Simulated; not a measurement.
# Zn2P2O7 (C2/m): the host for defect calculations, part 2 of 4

Before any defect goes in: Zn2P2O7 (C2/m) at rest, and how it screens a charge.

Plane-wave PAW DFT, PBEsol; relaxation of the host's cell and atoms (the session's first sound run).

So far: Starting point; Host cell relaxation.

## (3) Dielectric tensors of the host

The response to a uniform electric field gives the electronic dielectric tensor.

This step: plane-wave PAW DFPT, PBEsol; dielectric tensors, Born charges and zone-centre modes of the host.

Input file eps/input.yaml:

```yaml
crystal:
  lattice:
    - [3.2786796915, -4.133545932, -0.0039729743]
    - [3.2786796915, 4.133545932, -0.0039729743]
    - [-1.1489554338, 0.0, 4.3688588222]
  atoms:
    - { symbol: Zn, position: [0.3091232716, 0.6908767284, 0.5] }
    - { symbol: Zn, position: [0.6908767284, 0.3091232716, 0.5] }
    - { symbol: P, position: [0.7832188946, 0.7832188946, 0.0933680962] }
    - { symbol: P, position: [0.2167811054, 0.2167811054, 0.9066319038] }
    - { symbol: O, position: [0.622497297, 0.9305584045, 0.2786547205] }
    - { symbol: O, position: [0.0694415955, 0.377502703, 0.7213452795] }
    - { symbol: O, position: [0.377502703, 0.0694415955, 0.7213452795] }
    - { symbol: O, position: [0.9305584045, 0.622497297, 0.2786547205] }
    - { symbol: O, position: [0.3839561489, 0.3839561489, 0.2146873185] }
    - { symbol: O, position: [0.0, 0.0, 0.0] }
    - { symbol: O, position: [0.6160438511, 0.6160438511, 0.7853126815] }
basis:
  ecutwfc: 420
hamiltonian:
  xc: pbesol
kpoints:
  mp_grid: { grid: [5, 5, 6] }
scf:
  occupations: { method: fixed }
  max_iter: 100
phonons:
  method: dfpt
  dielectric: true
  rigid_motions: translations
```

Launch:

```console
$ dft run input.yaml --threads 4 --pin off --max-ram 15073MiB --backend cpu --events-out ev --progress --plain --runs-dir out
```

Numbers of over 12 decimals in the logs are rounded to 6 here.

The program printed:

```text
[...]
Crystal: 11 atoms, lattice volume = 118.381 Å³
Basis set: ecut = 420 eV, 2329 PW (Γ), exchange–correlation on 72×72×64 points (8 copies of the dense FFT grid, shifted against one another)
Bands: 49, of which v1, the nominal top of the filled ones, is band 38 counted from 1 (37 counted from 0)
Symmetry: 4 space group operations
k-points: 76 of 150 (irreducible under 1 space group operation, time reversal used)
[...]
SCF iter   1: F=—  HF=-11972.222923 eV  |F-HF|=—  |Δ(HF+E_count)|=         —  Δρ=1.40e-2  dr2=1.67e-1  ethr=1.77e-3  ⟨swp⟩=5.2  Hψ=15247  notcnv=0  defer=664
[...]
SCF iter  12: F=-11972.173000 eV  HF=-11972.173000 eV  |F-HF|=1.46e-11  |Δ(HF+E_count)|=  1.87e-10  Δρ=1.66e-7  dr2=3.37e-11  ethr=1.00e-12  ⟨swp⟩=18.5  Hψ=27886  notcnv=0
SCF 1 converged in 12 iterations: F = -11972.173000 eV  dr2 = 3.37e-11
[...]
NSCF: frozen V_eff on 9 k-points
DFPT response loops at Γ: preconditioner auto → none (the input reference at scf.mixing.eps_inf says where Resta's filter doesn't serve); β = 0.50; Broyden in place of MSR1
SCF converged after 12 iterations
Free energy (F): -11972.173000 eV
[...]
Internal energy: -11972.173000 eV  (E = F + TS)
E sigma→0 (E₀):  -11972.173000 eV
Fermi energy:    6.091521 eV
[...]
--- Band table (eV; the first three rows and the last of 76) ---
[...]
[... further k-points left out ...]
--- Phonons (Γ-DFPT): 15 representative perturbations + reference, on 76 of 150 k-points (Σ response iterations 64) ---
  k mesh reduced under 1 symmetry operation, with k and −k counted as one. Each operation leaves every solved perturbation unchanged. A smaller set is not considered because the run solves the response to a homogeneous field
  ASR residual: 1.508e-4 → 0.000e0 eV/Å²; symmetrization residual: 4.067e-5 eV/Å²
  ASR residual per site (eV/Å²): 4.94e-5 4.94e-5 2.15e-5 2.15e-5 1.51e-4 1.51e-4 1.51e-4 1.51e-4 4.61e-5 1.17e-4 4.61e-5
  Γ frequencies (cm⁻¹): 0.00 0.00 0.00 73.31 77.51 79.72 127.89 145.25 174.86 191.47 193.69 248.57 299.57 310.98 346.49 374.29 374.62 388.51 390.09 450.32 481.56 495.24 504.08 536.13 551.62 691.97 902.58 1018.81 1032.82 1038.67 1057.11 1080.36 1089.85
  ε∞ (high-frequency dielectric tensor):
        3.339642    -0.000000     0.044370
       -0.000000     3.288805    -0.000000
        0.044370    -0.000000     3.248168
  ε⁰ (static dielectric tensor: ions relaxed, cell fixed):
       21.046899     0.000000    -9.586410
        0.000000     9.599924    -0.000000
       -9.586410    -0.000000    15.615692
  ε⁰ − ε∞ (ionic part):
       17.707257     0.000000    -9.630780
        0.000000     6.311119    -0.000000
       -9.630780    -0.000000    12.367524
  softest optical mode at Γ: 73.31 cm⁻¹; the repairs (sum rule, projections) moved no ω² at Γ by more than (5.05 cm⁻¹)²
  Born effective charges Z* (e; rows j = field, columns β = displacement):
    site 0:
         2.48234   -0.00000    0.09878
        -0.00000    2.56618   -0.00000
         0.13742   -0.00000    2.35844
    site 1:
         2.48234   -0.00000    0.09878
        -0.00000    2.56618   -0.00000
         0.13742   -0.00000    2.35844
    site 2:
         4.28063    0.00000   -0.07266
         0.00000    3.65817   -0.00000
        -0.19002   -0.00000    3.93215
    site 3:
         4.28063    0.00000   -0.07266
         0.00000    3.65817   -0.00000
        -0.19002   -0.00000    3.93215
    site 4:
        -1.52346    0.05644    0.10614
        -0.00212   -2.14349   -0.69211
         0.09850   -0.75328   -1.63281
    site 5:
        -1.52346   -0.05644    0.10614
         0.00212   -2.14349    0.69211
         0.09850    0.75328   -1.63281
    site 6:
        -1.52346    0.05644    0.10614
        -0.00212   -2.14349   -0.69211
         0.09850   -0.75328   -1.63281
    site 7:
        -1.52346   -0.05644    0.10614
         0.00212   -2.14349    0.69211
         0.09850    0.75328   -1.63281
    site 8:
        -1.63741    0.00000   -0.69176
         0.00000   -1.47311    0.00000
        -0.58530    0.00000   -2.40614
    site 9:
        -4.15724   -0.00000    0.90673
        -0.00000   -0.92853    0.00000
         0.88178    0.00000   -1.23765
    site 10:
        -1.63741    0.00000   -0.69176
[...]
Z* charge neutrality: 4.620e-5 e pre-enforcement
  k-mesh period / interband length: 26.4 Å / 1.21 Å = 21.80 at k = (0.0000, 0.0000, 0.0000), direct gap 4.341 eV — 14 or more, which is no proof of convergence
  optical modes at Γ without the LO–TO term, one row a degenerate level:
      ω (cm⁻¹)  modes    IR ((D/Å)²/amu)
[...]
optical modes at Γ + LO–TO along q̂ = [1.0000, 0.0000, 0.0000]:
      ω (cm⁻¹)  modes    IR ((D/Å)²/amu)
[...]
optical modes at Γ + LO–TO along q̂ = [0.0000, 1.0000, 0.0000]:
      ω (cm⁻¹)  modes    IR ((D/Å)²/amu)
[...]
optical modes at Γ + LO–TO along q̂ = [0.0000, 0.0000, 1.0000]:
      ω (cm⁻¹)  modes    IR ((D/Å)²/amu)
[...]
496.04      1             8.7991
        504.08      1             0.0000
        536.13      1             0.0000
        551.62      1             4.8342
        691.97      1             0.0000
        903.56      1            20.1322
       1018.81      1             0.0000
       1038.67      1            46.2562
       1057.11      1             0.0000
       1079.68      1            25.3170
       1080.36      1             0.0000
       1181.90      1            56.9752
```

Run time: 4.7 min. Hardware: 4 threads of Arm Neoverse V2, shared host; peak memory 2 GiB; 18 min of CPU time.

Electronic dielectric tensor:

```
3.34 0.00 0.04
0.00 3.29 0.00
0.04 0.00 3.25
```

Static dielectric tensor:

```
21.05  0.00 -9.59
 0.00  9.60  0.00
-9.59  0.00 15.62
```

The principal values of the electronic dielectric tensor are 3.23, 3.29 and 3.36. The principal values of the static dielectric tensor are 8.37, 9.60 and 28.29.

## (4) Primitive cell on a dense mesh

A dense mesh gives the host's converged energy, against which the supercell's sampling is tested.

This step: plane-wave PAW DFT, PBEsol; single point of the host's primitive cell on a dense mesh.

dense/input.yaml, as its differences from eps/input.yaml of step 3:

```diff
@@ -19,2 +19,3 @@
   ecutwfc: 420
+  xc_grid: 2
 hamiltonian:
@@ -22,9 +23,5 @@
 kpoints:
-  mp_grid: { grid: [5, 5, 6] }
+  mp_grid: { grid: [6, 6, 6] }
 scf:
-  occupations: { method: fixed }
-  max_iter: 100
-phonons:
-  method: dfpt
-  dielectric: true
-  rigid_motions: translations
+  occupations: { method: fermi_dirac, width: 0.01 }
+  max_iter: 80
```

The program printed:

```text
[...]
Crystal: 11 atoms, lattice volume = 118.381 Å³
Basis set: ecut = 420 eV, 2329 PW (Γ), exchange–correlation on 72×72×64 points (8 copies of the dense FFT grid, shifted against one another)
Bands: 49, of which v1, the nominal top of the filled ones, is band 38 counted from 1 (37 counted from 0)
Symmetry: 4 space group operations
[...]
k-points: 68 of 216
[...]
SCF iter   1: F=—  HF=-11972.222554 eV  |F-HF|=—  |Δ(HF+E_count)|=         —  Δρ=1.38e-2  dr2=1.65e-1  ethr=1.77e-3  ⟨swp⟩=7.5  Hψ=16291  notcnv=0  defer=52
[...]
SCF iter   8: F=-11972.173131 eV  HF=-11972.173131 eV  |F-HF|=2.28e-9  |Δ(HF+E_count)|=   2.62e-7  Δρ=8.12e-6  dr2=6.62e-8  ethr=1.56e-10  ⟨swp⟩=3.0  Hψ=7870  notcnv=0
SCF 1 converged in 8 iterations: F = -11972.173131 eV  dr2 = 6.62e-8
[...]
SCF converged after 8 iterations
Free energy (F): -11972.173131 eV
[...]
Internal energy: -11972.173131 eV  (E = F + TS)
E sigma→0 (E₀):  -11972.173131 eV
Fermi energy:    7.981465 eV
[...]
```

Elapsed: 4.7 s, on 4 threads; peak memory 0.61 GiB; 18 s of CPU time.

## (5) Self-consistent run

This step: plane-wave PAW DFT, PBEsol; single point of the defect-free supercell, a test of its k-points.

System of this step: Zn2P2O7 (C2/m). The cell holds 88 atoms: 16 Zn, 16 P and 56 O. Its edges and angles: a = 10.552 Å, b = 10.552 Å, c = 9.035 Å, α = 99.1°, β = 99.1°, γ = 103.2°.

Input file pristine.sampling/input.yaml:

```yaml
crystal:
  lattice:
    - [6.5573593829, -8.267091864, -0.0079459487]
    - [6.5573593829, 8.267091864, -0.0079459487]
    - [-2.2979108676, 0.0, 8.7377176444]
  atoms:
    - { symbol: Zn, position: [0.1545616358, 0.3454383642, 0.25] }
    - { symbol: Zn, position: [0.3454383642, 0.1545616358, 0.25] }
    - { symbol: P, position: [0.3916094473, 0.3916094473, 0.0466840481] }
    - { symbol: P, position: [0.1083905527, 0.1083905527, 0.4533159519] }
    - { symbol: O, position: [0.3112486485, 0.4652792022, 0.1393273602] }
    - { symbol: O, position: [0.0347207978, 0.1887513515, 0.3606726398] }
    - { symbol: O, position: [0.1887513515, 0.0347207978, 0.3606726398] }
    - { symbol: O, position: [0.4652792022, 0.3112486485, 0.1393273602] }
    - { symbol: O, position: [0.1919780744, 0.1919780744, 0.1073436592] }
    - { symbol: O, position: [0.0, 0.0, 0.0] }
    - { symbol: O, position: [0.3080219256, 0.3080219256, 0.3926563408] }
    - { symbol: Zn, position: [0.1545616358, 0.3454383642, 0.75] }
    - { symbol: Zn, position: [0.3454383642, 0.1545616358, 0.75] }
    - { symbol: P, position: [0.3916094473, 0.3916094473, 0.5466840481] }
    - { symbol: P, position: [0.1083905527, 0.1083905527, 0.9533159519] }
    - { symbol: O, position: [0.3112486485, 0.4652792022, 0.6393273602] }
    - { symbol: O, position: [0.0347207978, 0.1887513515, 0.8606726398] }
    - { symbol: O, position: [0.1887513515, 0.0347207978, 0.8606726398] }
    - { symbol: O, position: [0.4652792022, 0.3112486485, 0.6393273602] }
    - { symbol: O, position: [0.1919780744, 0.1919780744, 0.6073436592] }
    - { symbol: O, position: [0.0, 0.0, 0.5] }
    - { symbol: O, position: [0.3080219256, 0.3080219256, 0.8926563408] }
    - { symbol: Zn, position: [0.1545616358, 0.8454383642, 0.25] }
    - { symbol: Zn, position: [0.3454383642, 0.6545616358, 0.25] }
    - { symbol: P, position: [0.3916094473, 0.8916094473, 0.0466840481] }
    - { symbol: P, position: [0.1083905527, 0.6083905527, 0.4533159519] }
    - { symbol: O, position: [0.3112486485, 0.9652792022, 0.1393273602] }
    - { symbol: O, position: [0.0347207978, 0.6887513515, 0.3606726398] }
    - { symbol: O, position: [0.1887513515, 0.5347207978, 0.3606726398] }
    - { symbol: O, position: [0.4652792022, 0.8112486485, 0.1393273602] }
    - { symbol: O, position: [0.1919780744, 0.6919780744, 0.1073436592] }
    - { symbol: O, position: [0.0, 0.5, 0.0] }
    - { symbol: O, position: [0.3080219256, 0.8080219256, 0.3926563408] }
    - { symbol: Zn, position: [0.1545616358, 0.8454383642, 0.75] }
    - { symbol: Zn, position: [0.3454383642, 0.6545616358, 0.75] }
    - { symbol: P, position: [0.3916094473, 0.8916094473, 0.5466840481] }
    - { symbol: P, position: [0.1083905527, 0.6083905527, 0.9533159519] }
    - { symbol: O, position: [0.3112486485, 0.9652792022, 0.6393273602] }
    - { symbol: O, position: [0.0347207978, 0.6887513515, 0.8606726398] }
    - { symbol: O, position: [0.1887513515, 0.5347207978, 0.8606726398] }
    - { symbol: O, position: [0.4652792022, 0.8112486485, 0.6393273602] }
    - { symbol: O, position: [0.1919780744, 0.6919780744, 0.6073436592] }
    - { symbol: O, position: [0.0, 0.5, 0.5] }
    - { symbol: O, position: [0.3080219256, 0.8080219256, 0.8926563408] }
    - { symbol: Zn, position: [0.6545616358, 0.3454383642, 0.25] }
    - { symbol: Zn, position: [0.8454383642, 0.1545616358, 0.25] }
    - { symbol: P, position: [0.8916094473, 0.3916094473, 0.0466840481] }
    - { symbol: P, position: [0.6083905527, 0.1083905527, 0.4533159519] }
    - { symbol: O, position: [0.8112486485, 0.4652792022, 0.1393273602] }
    - { symbol: O, position: [0.5347207978, 0.1887513515, 0.3606726398] }
    - { symbol: O, position: [0.6887513515, 0.0347207978, 0.3606726398] }
    - { symbol: O, position: [0.9652792022, 0.3112486485, 0.1393273602] }
    - { symbol: O, position: [0.6919780744, 0.1919780744, 0.1073436592] }
    - { symbol: O, position: [0.5, 0.0, 0.0] }
    - { symbol: O, position: [0.8080219256, 0.3080219256, 0.3926563408] }
    - { symbol: Zn, position: [0.6545616358, 0.3454383642, 0.75] }
    - { symbol: Zn, position: [0.8454383642, 0.1545616358, 0.75] }
    - { symbol: P, position: [0.8916094473, 0.3916094473, 0.5466840481] }
    - { symbol: P, position: [0.6083905527, 0.1083905527, 0.9533159519] }
    - { symbol: O, position: [0.8112486485, 0.4652792022, 0.6393273602] }
    - { symbol: O, position: [0.5347207978, 0.1887513515, 0.8606726398] }
    - { symbol: O, position: [0.6887513515, 0.0347207978, 0.8606726398] }
    - { symbol: O, position: [0.9652792022, 0.3112486485, 0.6393273602] }
    - { symbol: O, position: [0.6919780744, 0.1919780744, 0.6073436592] }
    - { symbol: O, position: [0.5, 0.0, 0.5] }
    - { symbol: O, position: [0.8080219256, 0.3080219256, 0.8926563408] }
    - { symbol: Zn, position: [0.6545616358, 0.8454383642, 0.25] }
    - { symbol: Zn, position: [0.8454383642, 0.6545616358, 0.25] }
    - { symbol: P, position: [0.8916094473, 0.8916094473, 0.0466840481] }
    - { symbol: P, position: [0.6083905527, 0.6083905527, 0.4533159519] }
    - { symbol: O, position: [0.8112486485, 0.9652792022, 0.1393273602] }
    - { symbol: O, position: [0.5347207978, 0.6887513515, 0.3606726398] }
    - { symbol: O, position: [0.6887513515, 0.5347207978, 0.3606726398] }
    - { symbol: O, position: [0.9652792022, 0.8112486485, 0.1393273602] }
    - { symbol: O, position: [0.6919780744, 0.6919780744, 0.1073436592] }
    - { symbol: O, position: [0.5, 0.5, 0.0] }
    - { symbol: O, position: [0.8080219256, 0.8080219256, 0.3926563408] }
    - { symbol: Zn, position: [0.6545616358, 0.8454383642, 0.75] }
    - { symbol: Zn, position: [0.8454383642, 0.6545616358, 0.75] }
    - { symbol: P, position: [0.8916094473, 0.8916094473, 0.5466840481] }
    - { symbol: P, position: [0.6083905527, 0.6083905527, 0.9533159519] }
    - { symbol: O, position: [0.8112486485, 0.9652792022, 0.6393273602] }
    - { symbol: O, position: [0.5347207978, 0.6887513515, 0.8606726398] }
    - { symbol: O, position: [0.6887513515, 0.5347207978, 0.8606726398] }
    - { symbol: O, position: [0.9652792022, 0.8112486485, 0.6393273602] }
    - { symbol: O, position: [0.6919780744, 0.6919780744, 0.6073436592] }
    - { symbol: O, position: [0.5, 0.5, 0.5] }
    - { symbol: O, position: [0.8080219256, 0.8080219256, 0.8926563408] }
basis:
  ecutwfc: 420
  xc_grid: 2
hamiltonian:
  xc: pbesol
kpoints:
  mp_grid: { grid: [1, 1, 1], shift: [0.25, 0.25, 0.25] }
scf:
  occupations: { method: fermi_dirac, width: 0.01 }
  max_iter: 80
```

The program printed:

```text
[...]
Crystal: 88 atoms, lattice volume = 947.047 Å³
Basis set: ecut = 420 eV, 18525 PW (Γ), exchange–correlation on 144×144×128 points (8 copies of the dense FFT grid, shifted against one another)
Bands: 392, of which v1, the nominal top of the filled ones, is band 304 counted from 1 (303 counted from 0)
Symmetry: 32 space group operations
[...]
k-points: 1
[...]
SCF iter   1: F=—  HF=-95777.782889 eV  |F-HF|=—  |Δ(HF+E_count)|=         —  Δρ=1.39e-2  dr2=1.32e0  ethr=1.77e-3  ⟨swp⟩=7.0  Hψ=1755  notcnv=0  defer=72
[...]
SCF iter   8: F=-95777.378635 eV  HF=-95777.378636 eV  |F-HF|=5.72e-8  |Δ(HF+E_count)|=   2.28e-6  Δρ=8.31e-6  dr2=5.55e-7  ethr=1.56e-10  ⟨swp⟩=3.0  Hψ=890  notcnv=0
SCF 1 converged in 8 iterations: F = -95777.378635 eV  dr2 = 5.55e-7
[...]
SCF converged after 8 iterations
Free energy (F): -95777.378635 eV
[...]
Internal energy: -95777.378635 eV  (E = F + TS)
E sigma→0 (E₀):  -95777.378635 eV
Fermi energy:    8.277724 eV
[...]
```

Wall time 7.3 s (4 threads); peak memory 2 GiB.

Numbers from this step:

```yaml
energy_over_dense_mesh: 7.28e-5 eV/atom
```

[end of part 2 of 4]

[Logs are printed without paths, hosts, clocks, repeated set-up lines and the standing remarks that a program may print on its own settings, such as how far it seeks lower states.]

[Hosts, paths, dates, database ids (printed as entryN), source tags and the programs' standing remarks are cut or masked in the printed files.]

[Runs of the host that timed out are not shown.]

[For some hosts the program warned that the k-mesh of the response run may be too coarse for force constants and the static dielectric constant; such warnings are not always shown.]
